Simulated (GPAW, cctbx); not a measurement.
## Bonding in CoReS4 as X-rays see it

Aim: compute the bonding part of the density of CoReS4, find which reflections carry it, and see how it biases an ordinary refinement.

The start was made by putting kin elements into a known structure type; the compound need not exist, or be stable, in this form. All numbers below are calculated.

### 1. Find the equilibrium geometry

The density hangs on the geometry, so cell and atoms are relaxed first, with the symmetry held. The cutoff is set higher than for the density because stress converges slowly with plane waves.

Settings: GPAW 26.7.0, PBE, 570 eV, 4×3×3 k-points (along the axes of the calculation cell), Fermi–Dirac width 0.05 eV, spin-polarised, BFGS to 0.03 eV/Å.

```text
cell
1.0
     0.000000000    0.000000000    3.573000000
     3.916000000   -4.160500000    0.000000000
     3.916000000    4.160500000    0.000000000
Re Co S
1 1 4
Direct
0.500000000 0.500000000 0.500000000
0.000000000 0.000000000 0.000000000
0.500000000 0.793900000 0.793900000
0.000000000 0.296500000 0.703500000
0.500000000 0.206100000 0.206100000
0.000000000 0.703500000 0.296500000
```

```console
$ OMP_NUM_THREADS=1 mpirun -n 4 gpaw python run.py > gpaw.log
```

```text
BFGS:    0      -36.679999        1.434519
BFGS:    1      -36.798518        1.330605
BFGS:    2      -37.268208        0.717815
BFGS:    3      -37.282285        0.635327
...
BFGS:   17      -37.478171        0.096377
BFGS:   18      -37.479022        0.073402
BFGS:   19      -37.479424        0.023557
cell  3.5496 5.3290 5.3290  91.45 90.00 90.00
volume 100.769 A^3, largest force 0.025 eV/A, largest stress 0.15 GPa
```

The cell moved far, while the k-mesh and basis were chosen for the start, so the final shape may be somewhat biased.

After 19 steps the volume has changed by -13.4 % and the energy by -0.799 eV; the largest stress left is 0.15 GPa. It took 4.5 min on 4 cores of Arm Neoverse V2 (shared host), peak memory 1.3 GiB.

Relaxed structure: Cmmm (no. 65), a = 7.4400 Å, b = 7.6314 Å, c = 3.5496 Å, α = 90.00°, β = 90.00°, γ = 90.00°.

```
atom  mult.       x       y    z
 Re1      2     1/2       0  1/2
 Co1      2       0       0    0
  S1      4  0.8122       0  1/2
  S2      4     1/2  0.2039    0
```

### 2. The all-electron density

X-rays see the whole electron density, so the PAW density is rebuilt with its core regions. Subtracting spherical free atoms from the same code cancels the cores and leaves the deformation density Δρ, the part due to bonding.

Settings: PBE, 450 eV, 5×4×4 k-points (along the axes of the calculation cell), Fermi–Dirac width 0.05 eV, spin-polarised; primitive cell of 6 atoms.

```console
$ OMP_NUM_THREADS=1 mpirun -n 4 gpaw python run.py > gpaw.log
```

```text
|iter:   1|       0s |  -37.966541 | +0.40 |       |  +2.0012|
|iter:   2|       1s |  -37.172649 | -1.14 | -0.92 |  +1.9482|
|iter:   3|       3s |  -37.147278 | -2.69 | -1.10 |  +1.8685|
...
|iter:  15|      19s |  -37.261446c| -5.75 | -3.62 |  +0.2259|
|iter:  16|      20s |  -37.261481c| -7.05 | -4.13c|  +0.2271|
|iter:  17|      22s |  -37.261512c| -7.41c| -4.29c|  +0.2289|
```

```text
grid (36, 54, 54)  electrons 166.000  moved by bonding 1.414 e
deformation density beyond 0.5 A of the nuclei: max 0.619, min -0.706 e/A^3
atom        x       y       z   Voronoi charge  moment
Re1    0.5000  0.5000  0.5000      0.168      -0.17
Co2    0.0000  0.0000  0.0000     -0.128       0.28
S 3    0.5000  0.8122  0.8122     -0.002       0.03
S 4    0.0000  0.2961  0.7039     -0.019       0.02
S 5    0.5000  0.1878  0.1878     -0.002       0.03
S 6    0.0000  0.7039  0.2961     -0.019       0.02
mean inner potential of superposed free atoms 18.694 V
total magnetic moment 0.229 muB
```

Deformation density in a plane through the shortest contact of the Co atom at the origin, in 0.01 e/Å³ (clipped at ±99); x from -1.6 to 3.9 Å, y from 2.4 down to -2.4 Å:

```text
 10  10   .   .   .   1   1  -1  -2  -2  -1   0   2  10  15  -7
  9   6   .   .   .  -7  -3  -2  -2  -2  -2  -1   3  18   .   .
  1  -3  -8   4   8   2  -2  -2  -2  -2  -2  -1  -1  -1   .   .
 -2  -3   0   9  11   5   0  -1  -2  -3  -1   4   3  -7  -9  12
 -4  -1   1   3  -7   0   2   0   0  -3  -5   6  15   8  -1  -1
 -2   5   3  14   .  43   3   3   8   1  -9   .   9   7   2  -1
  9  12  -2 -76   .   . -46   3  13   7   .   .  -9  -4  -2  -2
  4   8   2  10   . -38   8   4   5  -5  -9   .  -2  -3  -3  -2
 -2   1   0   3  -3  -5   3   0  -2  -4   0  12  11   3  -1  -2
 -3  -2  -1   1   6  12   8  -1  -3  -1   3   7   4   2  -1  -1
 -2  -2  -2  -1   3   9   1  -8  -2   1   3  -2 -44  12   3   3
 -2  -2  -2  -4  -8   .   .  -4   8   8  -3   .   .   . -14   8
 -2  -2  -1   1   0   .   .   0  11   9 -10   .   .   .  -5   7
```

Atoms in or within 0.15 Å of the plane: Re (3.7, 1.8), Co (2.8, -2.2), Co (0.0, 0.0), S (2.3, 0.0), S (-0.5, 2.2), S (0.5, -2.2) Å. Dots mark points within about 0.45 Å of a nucleus; large values next to them are atomic features.

Co gains most (-0.13 e) and Re loses most (+0.17 e), in averages over each element's sites, which isn't the order of electronegativity: valence and coordination count too, and Voronoi cells cut space at the midplane whatever the atoms' sizes. Such charges fall far short of formal ones, since overlapping free atoms already put density on their neighbours. Along the shortest contact from the Co atom at the map's origin, Co–S at 2.26 Å, Δρ is +0.10 e/Å³ at the midpoint and highest, +0.13, 1.34 Å from Co (points within 0.5 Å of a nucleus left out): a bond charge, the mark of covalency, pulled towards S. At the midpoints of other shortest contacts it is +0.09 (Re–S, 2.32 Å) and -0.03 (S–S, 2.79 Å) e/Å³. Point values carry grid noise of about 0.01 e/Å³. The cell's moment is 0.23 μB; the largest inside an atomic sphere is 0.28 μB. The run needed 17 iterations, 27 s.

### 3. From the density to structure factors

The Fourier components of Δρ, added to those of the free atoms, give the static X-ray structure factors; the Mott–Bethe relation turns them into the Fourier components V of the potential that fast electrons feel.

```text
static structure factors of the conventional cell: F in electrons, V (Mott-Bethe) in volts
   h  k  l      d  |F| table  |F| free   |F| DFT   change   |V| free  |V| DFT  change %
   1  1  0  5.3273    87.131    87.023    86.849   -0.174     1.871    1.984      6.0
   0  2  0  3.8157   192.909   192.893   193.458    0.565     7.138    6.951     -2.6
   2  0  0  3.7200   198.699   198.681   199.192    0.511     7.513    7.352     -2.1
   0  0  1  3.5496    89.143    89.104    88.801   -0.303     1.976    2.063      4.4
   1  1  1  2.9539   143.706   143.532   143.641    0.110     3.535    3.514     -0.6
   2  2  0  2.6636   100.739   100.413   100.353   -0.060     0.741    0.750      1.3
   0  2  1  2.5989   168.221   168.424   168.451    0.027     6.932    6.928     -0.1
   2  0  1  2.5681     7.931     7.860     6.940   -0.919     3.196    3.058     -4.3
   1  3  0  2.4070    33.970    33.943    33.267   -0.676     1.475    1.386     -6.0
   3  1  0  2.3586   135.714   135.878   135.904    0.026     4.729    4.726     -0.1
   2  2  1  2.1305    87.075    87.133    86.772   -0.361     1.752    1.789      2.1
   1  3  1  1.9922   173.230   172.824   172.644   -0.180     5.028    5.044      0.3
   3  1  1  1.9645   182.318   181.926   181.593   -0.332     5.508    5.537      0.5
   0  4  0  1.9079   210.006   209.659   209.128   -0.531     6.949    6.993      0.6
```

The largest X-ray change is -0.92 e on 201, 11.7 % of |F|. For electrons V goes as (Z − F)/g², so a change of F counts against Z − F, which is small at low angle and wherever the atoms' terms cancel: |V| of 110 moves by +6.0 % (1.87 to 1.98 V) against -0.2 % in |F|. The last three rows still change by up to 0.53 e; the table stops while the angles are still low. The tabulated Hartree–Fock atoms differ from the free DFT atoms by up to 0.41 e, so the choice of reference atom matters too.

### 4. How cheap can the run be?

Cutoff and k-mesh: one is changed at a time, to find what the result needs.

| run | ΔF 201 (e) | ΔF 130 (e) | ΔF 020 (e) | q(Co) (e) | moved (e) | time |
| --- | --- | --- | --- | --- | --- | --- |
| 450 eV 5×4×4 | -0.919 | -0.676 | +0.565 | -0.128 | 1.414 | 27 s |
| 250 eV 5×4×4 | -0.927 | -0.684 | +0.562 | -0.133 | 1.413 | 13 s |
| 350 eV 5×4×4 | -0.907 | -0.665 | +0.559 | -0.136 | 1.408 | 18 s |
| 750 eV 5×4×4 | -0.923 | -0.680 | +0.568 | -0.132 | 1.413 | 54 s |
| 450 eV 2×2×2 | -0.897 | -0.786 | +0.564 | -0.119 | 1.465 | 13 s |
| 450 eV 4×3×3 | -0.919 | -0.698 | +0.522 | -0.125 | 1.433 | 18 s |

Within 0.02 e of the base on all three: 250 eV 5×4×4, 350 eV 5×4×4 and 750 eV 5×4×4. The largest error, 0.110 e, comes with 450 eV 2×2×2. Times are from shared hosts.

### 5. What a spherical-atom refinement makes of it

Routine crystallography fits spherical atoms. To see the bias, intensities are simulated from tabulated atoms plus the DFT change ΔF, so that bonding alone can misfit (6560 reflections of the full sphere, merged to the counts below, to 0.4 Å, 0.5 % proportional noise plus counting noise, assumed isotropic U as listed, Δρ smeared by the mean U) and refined with cctbx over different ranges.

| range | data | R1 | GooF | U Re1 (true 0.0022) | U Co1 (true 0.0032) | U S1 (true 0.0038) | U S2 (true 0.0038) | largest shift (Å) | Δρ max, min (e/Å³) |
| --- | --- | --- | --- | --- | --- | --- | --- | --- | --- |
| all data | 962 | 0.0036 | 1.17 | 0.0022 | 0.0032 | 0.0038 | 0.0038 | 0.0001 | 0.95, -1.30 |
| low resolution, d > 0.84 | 125 | 0.0029 | 1.48 | 0.0022 | 0.0032 | 0.0037 | 0.0038 | 0.0004 | 0.18, -0.15 |
| high order, d < 0.75 | 797 | 0.0040 | 1.12 | 0.0022 | 0.0032 | 0.0038 | 0.0038 | 0.0000 | 0.82, -1.32 |
| occupancies free, d > 0.7 | 200 | 0.0027 | 1.32 | 0.0022 | 0.0034 | 0.0038 | 0.0038 | 0.0002 | 0.23, -0.27 |

With all data GooF is 1.17, diluted by the many high-angle data; the misfit shows at low resolution; the top residual peak lies 0.38 Å from Co and 1.98 Å from S. No U is off by more than 3 s.u. at low resolution. With Re1 held at 1 and the scale free, the other occupancies refine to Co1 1.004(0.002), S1 1.000(0.002) and S2 1.000(0.002), within three s.u. of full.

### 6. Answer

Bonding moves 1.41 e in the primitive cell of CoReS4 and changes the structure factors of the conventional cell in the table above by at most 0.92 e (201, 11.7 %). The shortest bond, Co–S, has Δρ = +0.10 e/Å³ at its midpoint, a covalent bond charge. Within 0.02 e of the base on all three: 250 eV 5×4×4, 350 eV 5×4×4 and 750 eV 5×4×4. The largest error, 0.110 e, comes with 450 eV 2×2×2. With all data GooF is 1.17, diluted by the many high-angle data. Limits: static density, frozen cores, no spin–orbit coupling; a ferromagnetic start is the only order tried, and the real ground state may be antiferromagnetic or insulating; no Hubbard U on Co.

[Outputs are excerpts: Python notices, other lines and further rows are left out; steps that failed or that the build refused (PBEsol, TPSS) are not shown.]

[Logs are printed without paths, hosts, clocks, repeated set-up lines and the standing remarks that a program may print on its own settings, such as how far it seeks lower states.]
